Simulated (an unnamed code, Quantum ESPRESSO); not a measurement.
# vacuum gap of 4.0 Å between two Li(100) faces: ballistic transmission, part 2 of 3

Aim: the zero-bias transmission with pwcond for this junction: vacuum gap of 4.0 Å between two Li(100) faces.

Quantum ESPRESSO 7.5; plane-wave DFT, LDA, GBRV ultrasoft pseudopotentials; cross-check by the unnamed code with PAW datasets.

So far. Step 2 (SCF with pw.x): The run needed 31 iterations to bring the estimated error under 1e-07 Ry; the largest force on any atom, held or free, is 0.22 eV/Å.

### Step 3. Transmission with pwcond.x

Level of this step: transmission by pwcond, lead and junction from one cell; plane-wave DFT, LDA, GBRV ultrasoft pseudopotentials (Quantum ESPRESSO).

prefixt takes both regions from one run: the lead from 0 to bdl, the scattering region from bdl to bds (units of alat). ikind = 1 puts the same lead on both sides. The program's T_tot counts both spins in a run without spin; the tables below give T per spin.

cond.in reads:

```
&inputcond
  outdir = './out'
  prefixt = 'scf'
  tran_file = 'cond.dat'
  bdl = 2.0000000000
  bds = 8.6627906977
  ikind = 1
  ewind = 4.0
  epsproj = 1e-05
  nz1 = 7
  energy0 = 0.4
  denergy = -0.4
/
21
  0.00000000 0.00000000 0.01000000
  0.00000000 0.10000000 0.04000000
  0.00000000 0.20000000 0.04000000
  0.00000000 0.30000000 0.04000000
  0.00000000 0.40000000 0.04000000
  0.00000000 0.50000000 0.02000000
  0.10000000 0.10000000 0.04000000
  0.10000000 0.20000000 0.08000000
  0.10000000 0.30000000 0.08000000
  0.10000000 0.40000000 0.08000000
  0.10000000 0.50000000 0.04000000
  0.20000000 0.20000000 0.04000000
  0.20000000 0.30000000 0.08000000
  0.20000000 0.40000000 0.08000000
  0.20000000 0.50000000 0.04000000
  0.30000000 0.30000000 0.04000000
  0.30000000 0.40000000 0.08000000
  0.30000000 0.50000000 0.04000000
  0.40000000 0.40000000 0.04000000
  0.40000000 0.50000000 0.04000000
  0.50000000 0.50000000 0.01000000
3
```

On the command line:

```sh
> OMP_NUM_THREADS=1 mpirun -n 2 pwcond.x -in cond.in > cond.out
```

Output:

```text
[banner, memory and clock lines left out]
Program PWCOND v.7.5 starts

          URL

     ./out/scf.save/

     IMPORTANT: XC functional enforced from input :
     Exchange-correlation= PZ
                           (   1   1   0   0   0   0   0)
     Any further DFT definition will be discarded
     Please, verify this is what you really want

     Reading collected, re-writing distributed wavefunctions

===== INPUT FILE containing all the regions =====

     GEOMETRY:

     lattice parameter (alat)  =       6.5007  a.u.
     the volume                =    2379.7413 (a.u.)^3
     the cross section         =      42.2586 (a.u.)^2
     l of the unit cell        =       8.6628 (alat)
     number of atoms/cell      =           16
     number of atomic types    =            1

     crystal axes: (cart. coord. in units of alat)
               a(1) = (  1.0000  0.0000  0.0000 )
               a(2) = (  0.0000  1.0000  0.0000 )
               a(3) = (  0.0000  0.0000  8.6628 )

   Cartesian axes

     site n.     atom                  positions (alat units)
          1        Li     tau(  1)=(  0.0000  0.0000  8.6628  )
          2        Li     tau(  2)=(  0.5000  0.5000  0.5000  )
          3        Li     tau(  3)=(  0.0000  0.0000  1.0000  )
          4        Li     tau(  4)=(  0.5000  0.5000  1.5000  )
          5        Li     tau(  5)=(  0.0000  0.0000  2.0000  )
          6        Li     tau(  6)=(  0.5000  0.5000  2.5000  )
          7        Li     tau(  7)=(  0.0000  0.0000  3.0000  )
          8        Li     tau(  8)=(  0.5000  0.5000  3.5000  )
          9        Li     tau(  9)=(  0.0000  0.0000  4.6628  )
         10        Li     tau( 10)=(  0.5000  0.5000  5.1628  )
         11        Li     tau( 11)=(  0.0000  0.0000  5.6628  )
         12        Li     tau( 12)=(  0.5000  0.5000  6.1628  )
         13        Li     tau( 13)=(  0.0000  0.0000  6.6628  )
         14        Li     tau( 14)=(  0.5000  0.5000  7.1628  )
         15        Li     tau( 15)=(  0.0000  0.0000  7.6628  )
         16        Li     tau( 16)=(  0.5000  0.5000  8.1628  )

     nr1s                      =           27
     nr2s                      =           27
     nr3s                      =          240
     nr1sx                     =           27
     nr2sx                     =           27
     nr3sx                     =          240
     nr1                       =           30
     nr2                       =           30
     nr3                       =          256
     nr1x                      =           30
     nr2x                      =           30
     nr3x                      =          256

 _______________________________
  Radii of nonlocal spheres:

     type       ibeta     ang. mom.          radius (alat units)
       Li         1         0                    0.3102
       Li         2         0                    0.3102
       Li         3         0                    0.3102
       Li         4         1                    0.3102
       Li         5         1                    0.3102
----- General information -----

--- T calc. with identical leads (ikind=1) ---

     nrx                       =           27
     nry                       =           27
     nz1                       =            7

     energy0               =         4.0E-01
     denergy               =        -4.0E-01
     nenergy               =          3
     ecut2d                =         4.0E+01
     ewind                 =         4.0E+00
     epsproj               =         1.0E-05

     number of k_|| points=   21
                       cryst. coord.
        k(    1) = (   0.0000000   0.0000000), wk =   0.0100000
        k(    2) = (   0.0000000   0.1000000), wk =   0.0400000
        k(    3) = (   0.0000000   0.2000000), wk =   0.0400000
        k(    4) = (   0.0000000   0.3000000), wk =   0.0400000
        k(    5) = (   0.0000000   0.4000000), wk =   0.0400000
        k(    6) = (   0.0000000   0.5000000), wk =   0.0200000
        k(    7) = (   0.1000000   0.1000000), wk =   0.0400000
        k(    8) = (   0.1000000   0.2000000), wk =   0.0800000
        k(    9) = (   0.1000000   0.3000000), wk =   0.0800000
        k(   10) = (   0.1000000   0.4000000), wk =   0.0800000
        k(   11) = (   0.1000000   0.5000000), wk =   0.0400000
        k(   12) = (   0.2000000   0.2000000), wk =   0.0400000
        k(   13) = (   0.2000000   0.3000000), wk =   0.0800000
        k(   14) = (   0.2000000   0.4000000), wk =   0.0800000
        k(   15) = (   0.2000000   0.5000000), wk =   0.0400000
        k(   16) = (   0.3000000   0.3000000), wk =   0.0400000
        k(   17) = (   0.3000000   0.4000000), wk =   0.0800000
        k(   18) = (   0.3000000   0.5000000), wk =   0.0400000
        k(   19) = (   0.4000000   0.4000000), wk =   0.0400000
        k(   20) = (   0.4000000   0.5000000), wk =   0.0400000
        k(   21) = (   0.5000000   0.5000000), wk =   0.0100000
----- Information about left/right lead -----

     nocros                   =            9
     noins                    =           27
     norb                     =           45
     norbf                    =          117
     nrz                      =           55

      iorb      type   ibeta   ang. mom.   m       position (alat)
        1        1       1        0        1   taunew(   1)=(  0.0000  0.0000  0.0000)
        2        1       2        0        1   taunew(   2)=(  0.0000  0.0000  0.0000)
        3        1       3        0        1   taunew(   3)=(  0.0000  0.0000  0.0000)
        4        1       4        1        1   taunew(   4)=(  0.0000  0.0000  0.0000)
        5        1       4        1        2   taunew(   5)=(  0.0000  0.0000  0.0000)
        6        1       4        1        3   taunew(   6)=(  0.0000  0.0000  0.0000)
        7        1       5        1        1   taunew(   7)=(  0.0000  0.0000  0.0000)
        8        1       5        1        2   taunew(   8)=(  0.0000  0.0000  0.0000)
        9        1       5        1        3   taunew(   9)=(  0.0000  0.0000  0.0000)
       10        1       1        0        1   taunew(  10)=(  0.5000  0.5000  0.5000)
       11        1       2        0        1   taunew(  11)=(  0.5000  0.5000  0.5000)
       12        1       3        0        1   taunew(  12)=(  0.5000  0.5000  0.5000)
       13        1       4        1        1   taunew(  13)=(  0.5000  0.5000  0.5000)
       14        1       4        1        2   taunew(  14)=(  0.5000  0.5000  0.5000)
       15        1       4        1        3   taunew(  15)=(  0.5000  0.5000  0.5000)
       16        1       5        1        1   taunew(  16)=(  0.5000  0.5000  0.5000)
[...]
65        1       2        0        1   taunew(  65)=(  0.5000  0.5000  4.1628)
       66        1       3        0        1   taunew(  66)=(  0.5000  0.5000  4.1628)
       67        1       4        1        1   taunew(  67)=(  0.5000  0.5000  4.1628)
       68        1       4        1        2   taunew(  68)=(  0.5000  0.5000  4.1628)
       69        1       4        1        3   taunew(  69)=(  0.5000  0.5000  4.1628)
       70        1       5        1        1   taunew(  70)=(  0.5000  0.5000  4.1628)
       71        1       5        1        2   taunew(  71)=(  0.5000  0.5000  4.1628)
       72        1       5        1        3   taunew(  72)=(  0.5000  0.5000  4.1628)
       73        1       1        0        1   taunew(  73)=(  0.0000  0.0000  4.6628)
       74        1       2        0        1   taunew(  74)=(  0.0000  0.0000  4.6628)
       75        1       3        0        1   taunew(  75)=(  0.0000  0.0000  4.6628)
       76        1       4        1        1   taunew(  76)=(  0.0000  0.0000  4.6628)
       77        1       4        1        2   taunew(  77)=(  0.0000  0.0000  4.6628)
       78        1       4        1        3   taunew(  78)=(  0.0000  0.0000  4.6628)
       79        1       5        1        1   taunew(  79)=(  0.0000  0.0000  4.6628)
       80        1       5        1        2   taunew(  80)=(  0.0000  0.0000  4.6628)
       81        1       5        1        3   taunew(  81)=(  0.0000  0.0000  4.6628)
       82        1       1        0        1   taunew(  82)=(  0.5000  0.5000  5.1628)
       83        1       2        0        1   taunew(  83)=(  0.5000  0.5000  5.1628)
       84        1       3        0        1   taunew(  84)=(  0.5000  0.5000  5.1628)
       85        1       4        1        1   taunew(  85)=(  0.5000  0.5000  5.1628)
       86        1       4        1        2   taunew(  86)=(  0.5000  0.5000  5.1628)
       87        1       4        1        3   taunew(  87)=(  0.5000  0.5000  5.1628)
       88        1       5        1        1   taunew(  88)=(  0.5000  0.5000  5.1628)
       89        1       5        1        2   taunew(  89)=(  0.5000  0.5000  5.1628)
       90        1       5        1        3   taunew(  90)=(  0.5000  0.5000  5.1628)
       91        1       1        0        1   taunew(  91)=(  0.0000  0.0000  5.6628)
       92        1       2        0        1   taunew(  92)=(  0.0000  0.0000  5.6628)
       93        1       3        0        1   taunew(  93)=(  0.0000  0.0000  5.6628)
       94        1       4        1        1   taunew(  94)=(  0.0000  0.0000  5.6628)
       95        1       4        1        2   taunew(  95)=(  0.0000  0.0000  5.6628)
       96        1       4        1        3   taunew(  96)=(  0.0000  0.0000  5.6628)
       97        1       5        1        1   taunew(  97)=(  0.0000  0.0000  5.6628)
       98        1       5        1        2   taunew(  98)=(  0.0000  0.0000  5.6628)
       99        1       5        1        3   taunew(  99)=(  0.0000  0.0000  5.6628)
      100        1       1        0        1   taunew( 100)=(  0.5000  0.5000  6.1628)
      101        1       2        0        1   taunew( 101)=(  0.5000  0.5000  6.1628)
      102        1       3        0        1   taunew( 102)=(  0.5000  0.5000  6.1628)
      103        1       4        1        1   taunew( 103)=(  0.5000  0.5000  6.1628)
      104        1       4        1        2   taunew( 104)=(  0.5000  0.5000  6.1628)
      105        1       4        1        3   taunew( 105)=(  0.5000  0.5000  6.1628)
      106        1       5        1        1   taunew( 106)=(  0.5000  0.5000  6.1628)
      107        1       5        1        2   taunew( 107)=(  0.5000  0.5000  6.1628)
      108        1       5        1        3   taunew( 108)=(  0.5000  0.5000  6.1628)
      109        1       1        0        1   taunew( 109)=(  0.0000  0.0000  6.6628)
      110        1       2        0        1   taunew( 110)=(  0.0000  0.0000  6.6628)
      111        1       3        0        1   taunew( 111)=(  0.0000  0.0000  6.6628)
      112        1       4        1        1   taunew( 112)=(  0.0000  0.0000  6.6628)
      113        1       4        1        2   taunew( 113)=(  0.0000  0.0000  6.6628)
      114        1       4        1        3   taunew( 114)=(  0.0000  0.0000  6.6628)
      115        1       5        1        1   taunew( 115)=(  0.0000  0.0000  6.6628)
      116        1       5        1        2   taunew( 116)=(  0.0000  0.0000  6.6628)
      117        1       5        1        3   taunew( 117)=(  0.0000  0.0000  6.6628)
 ngper, shell number =          137          22
 ngper, n2d =          137          51
---  E-Ef =    0.4000000  k =    0.0000000   0.0000000
---  ie =          1  ik =          1
 Nchannels of the left tip =            1
 Right moving states:
   k1(2pi/a)   k2(2pi/a)   E-Ef (eV)
   0.2788214   0.0000043   0.4000000
 Left moving states:
   k1(2pi/a)   k2(2pi/a)   E-Ef (eV)
  -0.2788214   0.0000043   0.4000000

 to transmit
 Band j to band i transmissions and reflections:
    j         i     |T_ij|^2    |R_ij|^2

    1 -->     1     0.99380     0.00620
   Total T_j, R_j =    0.99380  0.00620

E-Ef(ev), T(x2 spins) =    0.4000000   1.9876032
---  E-Ef =    0.0000000  k =    0.0000000   0.0000000
---  ie =          2  ik =          1
 Nchannels of the left tip =            1
 Right moving states:
   k1(2pi/a)   k2(2pi/a)   E-Ef (eV)
   0.2135868   0.0000047   0.0000000
 Left moving states:
   k1(2pi/a)   k2(2pi/a)   E-Ef (eV)
  -0.2135868   0.0000047   0.0000000

 to transmit
 Band j to band i transmissions and reflections:
    j         i     |T_ij|^2    |R_ij|^2

    1 -->     1     0.99990     0.00010
   Total T_j, R_j =    0.99990  0.00010

E-Ef(ev), T(x2 spins) =    0.0000000   1.9998092
---  E-Ef =   -0.4000000  k =    0.0000000   0.0000000
---  ie =          3  ik =          1
 Nchannels of the left tip =            1
 Right moving states:
   k1(2pi/a)   k2(2pi/a)   E-Ef (eV)
   0.1443861   0.0000051  -0.4000000
 Left moving states:
   k1(2pi/a)   k2(2pi/a)   E-Ef (eV)
  -0.1443861   0.0000051  -0.4000000

 to transmit
 Band j to band i transmissions and reflections:
    j         i     |T_ij|^2    |R_ij|^2

    1 -->     1     0.98258     0.01742
   Total T_j, R_j =    0.98258  0.01742

E-Ef(ev), T(x2 spins) =   -0.4000000   1.9651566
 ngper, shell number =          137          70
 ngper, n2d =          137          52
[... further energies and points left out ...]
---  E-Ef =    0.4000000  k =    0.5000000   0.5000000
---  ie =          1  ik =         21
 Nchannels of the left tip =            2
 Right moving states:
   k1(2pi/a)   k2(2pi/a)   E-Ef (eV)
   0.2517087  -0.0000005   0.4000000
   0.2517087  -0.0000005   0.4000000
 Left moving states:
   k1(2pi/a)   k2(2pi/a)   E-Ef (eV)
  -0.2517087  -0.0000005   0.4000000
  -0.2517087  -0.0000005   0.4000000

 to transmit
 Band j to band i transmissions and reflections:
    j         i     |T_ij|^2    |R_ij|^2

    1 -->     1     0.00874     0.00044
    1 -->     2     0.00000     0.99082
   Total T_j, R_j =    0.00874  0.99126

    2 -->     1     0.00000     0.99082
    2 -->     2     0.00874     0.00044
   Total T_j, R_j =    0.00874  0.99126

E-Ef(ev), T(x2 spins) =    0.4000000   0.0349585
---  E-Ef =    0.0000000  k =    0.5000000   0.5000000
---  ie =          2  ik =         21
 Nchannels of the left tip =            0
 Right moving states:
   k1(2pi/a)   k2(2pi/a)   E-Ef (eV)
 Left moving states:
   k1(2pi/a)   k2(2pi/a)   E-Ef (eV)

 to transmit
          E-Ef(ev), T =    0.0000000   0.0000000
---  E-Ef =   -0.4000000  k =    0.5000000   0.5000000
---  ie =          3  ik =         21
 Nchannels of the left tip =            0
 Right moving states:
   k1(2pi/a)   k2(2pi/a)   E-Ef (eV)
 Left moving states:
   k1(2pi/a)   k2(2pi/a)   E-Ef (eV)

 to transmit
          E-Ef(ev), T =   -0.4000000   0.0000000
   T_tot     0.40000      0.12272E+01
   T_tot     0.00000      0.91477E+00
   T_tot    -0.40000      0.76595E+00

Note: The following floating-point exceptions are signalling: IEEE_UNDERFLOW_FLAG
Note: The following floating-point exceptions are signalling: IEEE_UNDERFLOW_FLAG
```

Hardware: 2 MPI ranks of Arm Neoverse N1, shared host.

The run finished, but its numbers are not taken as the system's. The fault: channel counts that differ from the second code's on over 12 % of the mesh's weight.

(Continued in part 3 of 3.)

[Logs are printed without paths, hosts, clocks, repeated set-up lines and the standing remarks that a program may print on its own settings, such as how far it seeks lower states.]

[Hosts, paths, dates, database ids (printed as entryN), source tags and the programs' standing remarks are cut or masked in the printed files.]

[Maps of the electrostatic potential energy from the unnamed code leave out the sawtooth potential of an applied field or a dipole correction, so their vacuum need not be flat; planar profiles and work functions include it.]
